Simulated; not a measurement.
# Transmission past a defect: armchair GaN nanoribbon (N = 3, H edges), Au in place of one Ga, part 2 of 5

Wanted: the relaxed defect and the transmission past it, beside the channels of the perfect wire.

DFT PBE, plane waves, PAW; relaxation of a wire's period (the session's first sound run).

So far. Step 2 (Relaxation of atoms and period): The cell's length comes to 5.595 Å with spin left out.

### 3. The perfect wire

This step: DFT PBE, plane waves, PAW; channels and complex bands of a perfect wire.

At the relaxed period the Bloch states of the perfect wire are found at each energy: those that move forward count the open channels, and those that decay describe how a disturbance dies away inside the wire itself. An energy step of 0.035 eV is under the 0.039 eV that the program asks for its thermal average at 300 K.

input.yaml reads:

```yaml
crystal:
  lattice:
    - [12.854, 0.0, 0.0]
    - [0.0, 7.0, 0.0]
    - [0.0, 0.0, 5.5946143094]
  atoms:
    - { symbol: Ga, position: [0.373812837, 0.5, 0.00112218] }
    - { symbol: Ga, position: [0.626212971, 0.5, 0.00112218] }
    - { symbol: "N", position: [0.380441043, 0.5, 0.32850313] }
    - { symbol: "N", position: [0.619584765, 0.5, 0.32850313] }
    - { symbol: H, position: [0.31150504, 0.5, 0.418122411] }
    - { symbol: H, position: [0.688520767, 0.5, 0.418122411] }
    - { symbol: Ga, position: [0.500012904, 0.5, 0.509731528] }
    - { symbol: "N", position: [0.500012904, 0.5, 0.840669229] }
    - { symbol: H, position: [0.268342206, 0.5, 0.864439287] }
    - { symbol: H, position: [0.731683601, 0.5, 0.864439287] }
kpoints:
  mp_grid: { grid: [1, 1, 15] }
scf:
  occupations: { method: fermi_dirac, width: 0.05 }
hamiltonian:
  xc: pbe
output:
  transmission:
    e_range: [-1.26, 1.26]
    de: 0.035
    kmesh: [1, 1]
    reduced_basis: true
    leads: [[0, 0]]
basis:
  ecutwfc: "350 eV"
```

Started as:

```bash
$ dft run input.yaml --threads 4 --pin off --max-ram 16384MiB --backend cpu --events-out ev --progress --plain --runs-dir out
```

Numbers of over 12 decimals in the logs are rounded to 6 here.

Output:

```text
Warning: basis.ecutwfc = 350 eV is below the records' recommended 420 eV, and the density's cutoff is lower with it unless basis.ecutrho_ratio is high enough to keep the records' density cutoff: compare with a run at a higher cutoff
[...]
Crystal: 10 atoms, lattice volume = 503.392 Å³
Basis set: ecut = 350 eV, 7503 PW (Γ)
Bands: 39, of which v1, the nominal top of the filled ones, is band 29 counted from 1 (28 counted from 0)
Symmetry: 4 space group operations
[...]
k-points: 8 of 15 (time reversal used)
[...]
SCF iter   1: F=—  HF=-12564.734960 eV  |F-HF|=—  |Δ(HF+E_count)|=         —  Δρ=2.33e-3  dr2=1.72e-2  ethr=1.77e-3  ⟨swp⟩=7.8  Hψ=1598  notcnv=0  defer=2
[...]
SCF iter   8: F=-12564.747274 eV  HF=-12564.747274 eV  |F-HF|=2.60e-8  |Δ(HF+E_count)|=   6.42e-8  Δρ=2.06e-6  dr2=1.69e-8  ethr=1.72e-10  ⟨swp⟩=11.8  Hψ=1197  notcnv=0
SCF 1 converged in 8 iterations: F = -12564.747274 eV  dr2 = 1.69e-8
[...]
transmission: 7 of 42 steps passed
transmission: 14 of 42 steps passed
[...]
transmission: 42 of 42 steps passed
Second SCF, for the conductance: iteration 1, dr2 1.936e-8 eV
Second SCF, for the conductance: iteration 2, dr2 6.146e-9 eV
Second SCF, for the conductance: iteration 3, dr2 2.068e-9 eV
transmission: 7 of 42 steps passed
transmission: 14 of 42 steps passed
[...]
transmission: 42 of 42 steps passed
SCF converged after 8 iterations
Free energy (F): -12564.747274 eV
[...]
Internal energy: -12564.747274 eV  (E = F + TS)
E sigma→0 (E₀):  -12564.747274 eV
Fermi energy:    -1.508334 eV
[...]
--- Band table (eV; the first three rows and the last of 8) ---
  k-point 0: bands = [... 25 lower, -4.5060, -4.4187, -3.6830, -3.3106, 0.3208, 1.2775, 1.3243, 1.3272, ... 6 higher]
  k-point 1: bands = [... 25 lower, -4.5176, -4.4333, -3.6795, -3.3380, 0.3281, 1.2638, 1.3396, 1.3418, ... 6 higher]
  k-point 2: bands = [... 25 lower, -4.5578, -4.4746, -3.6711, -3.4167, 0.3537, 1.2250, 1.3749, 1.3922, ... 6 higher]
  k-point 7: bands = [... 25 lower, -4.8466, -4.4485, -4.2396, -3.6127, 0.9711, 0.9943, 1.3930, 1.4260, ... 6 higher]
--- Transmission ---
  basis      : 655 plane waves across, 7 finite elements along
  points     : 1, standing for a mesh of 1 x 1
  filling    : by a second SCF (3 iterations) under fermi_dirac of width 0.025852 eV on a mesh of 1 x 1 x 15, whose Fermi level is -1.502679 eV
  energies   : 73 from -1.260000 to 1.260000 eV about the Fermi level, 0.035000 eV apart; the leads are filled to 0.000000 eV, and channels, transmission and decay are at 0.000000 eV
  crystal 0  : N3H4Ga3, at the sites [0, 0], period 5.5946 Å: whole cells are its period
    offset         : up to 0.0000 Å between an atom of the period and one for which it stands
    channels       : 0.000000e0 a spin
    conductance    : none, crystal 0 has no channel at the energies, or these end too early or step too widely for 300 K: set another output.transmission.e_range or a lower de, or, where they end at an eighth of basis.ecutwfc, a higher one
    slowest decay  : 0.4040 /Å at (0.0000, 0.0000)
```

Run time: 2.6 min. Hardware: 4 threads of Arm Neoverse N1, shared host; peak memory 0.97 GiB; 8.6 min of CPU time.

Reading the cycles: dr2 is the Hartree energy of the density residual (eV), the measure of convergence; HF is the Harris–Foulkes estimate of the energy, which meets the free energy F at convergence.

Numbers from this step:

- channels at the energy nearest the Fermi level, one spin: 0
- slowest decay in the lead at the energy nearest the Fermi level: 0.404 Å⁻¹
- band gap: 3.631 eV

The open channels of the lead, one spin stays at 0 for energy from -1.26 to 1.26 eV.

The slowest values at each energy, most degenerate partners merged, listed up to 1.5 1/Å. Im kz of the slowest decaying states against energy, zero at the Fermi level:

| energy (eV) | decay 1 (Å⁻¹) | decay 2 (Å⁻¹) | decay 3 (Å⁻¹) | decay 4 (Å⁻¹) |
| --- | --- | --- | --- | --- |
| -1.190 | 0.325 | 0.405 | 0.413 | 0.570 |
| -1.085 | 0.346 | 0.406 | 0.415 | 0.578 |
| -1.015 | 0.358 | 0.407 | 0.417 | 0.583 |
| -0.910 | 0.375 | 0.408 | 0.419 | 0.591 |
| -0.805 | 0.390 | 0.409 | 0.420 | 0.598 |
| -0.700 | 0.403 | 0.409 | 0.421 | 0.604 |
| -0.595 | 0.410 | 0.415 | 0.421 | 0.610 |
| -0.490 | 0.409 | 0.421 | 0.426 | 0.615 |
| -0.385 | 0.409 | 0.420 | 0.436 | 0.621 |
| -0.315 | 0.408 | 0.420 | 0.442 | 0.624 |
| -0.210 | 0.407 | 0.419 | 0.451 | 0.628 |
| -0.105 | 0.406 | 0.417 | 0.458 | 0.633 |
| 0.000 | 0.404 | 0.415 | 0.465 | 0.637 |
| 0.105 | 0.402 | 0.412 | 0.470 | 0.633 |
| 0.210 | 0.400 | 0.409 | 0.476 | 0.627 |
| 0.315 | 0.397 | 0.406 | 0.480 | 0.621 |
| 0.385 | 0.395 | 0.403 | 0.483 | 0.617 |
| 0.490 | 0.392 | 0.399 | 0.486 | 0.609 |
| 0.595 | 0.388 | 0.394 | 0.489 | 0.601 |
| 0.700 | 0.384 | 0.388 | 0.491 | 0.593 |
| 0.805 | 0.380 | 0.382 | 0.493 | 0.583 |
| 0.910 | 0.375 | 0.375 | 0.494 | 0.573 |
| 1.015 | 0.367 | 0.370 | 0.494 | 0.561 |
| 1.085 | 0.361 | 0.366 | 0.494 | 0.553 |
| 1.190 | 0.352 | 0.360 | 0.493 | 0.540 |

By hand: a barrier of this wire, of length L, would pass T ∝ exp(−2κL) at this energy; with κ = 0.404 Å⁻¹ one decade takes ln 10 / (2κ) = 2.85 Å.

At the computed energy nearest the Fermi level there are 0 channels a spin; the gap is 3.63 eV.

(Part 2 of 5 ends here.)

[Logs are printed without paths, hosts, clocks, repeated set-up lines and the standing remarks that a program may print on its own settings, such as how far it seeks lower states.]

[Hosts, paths, dates, database ids (printed as entryN), source tags and the programs' standing remarks are cut or masked in the printed files.]
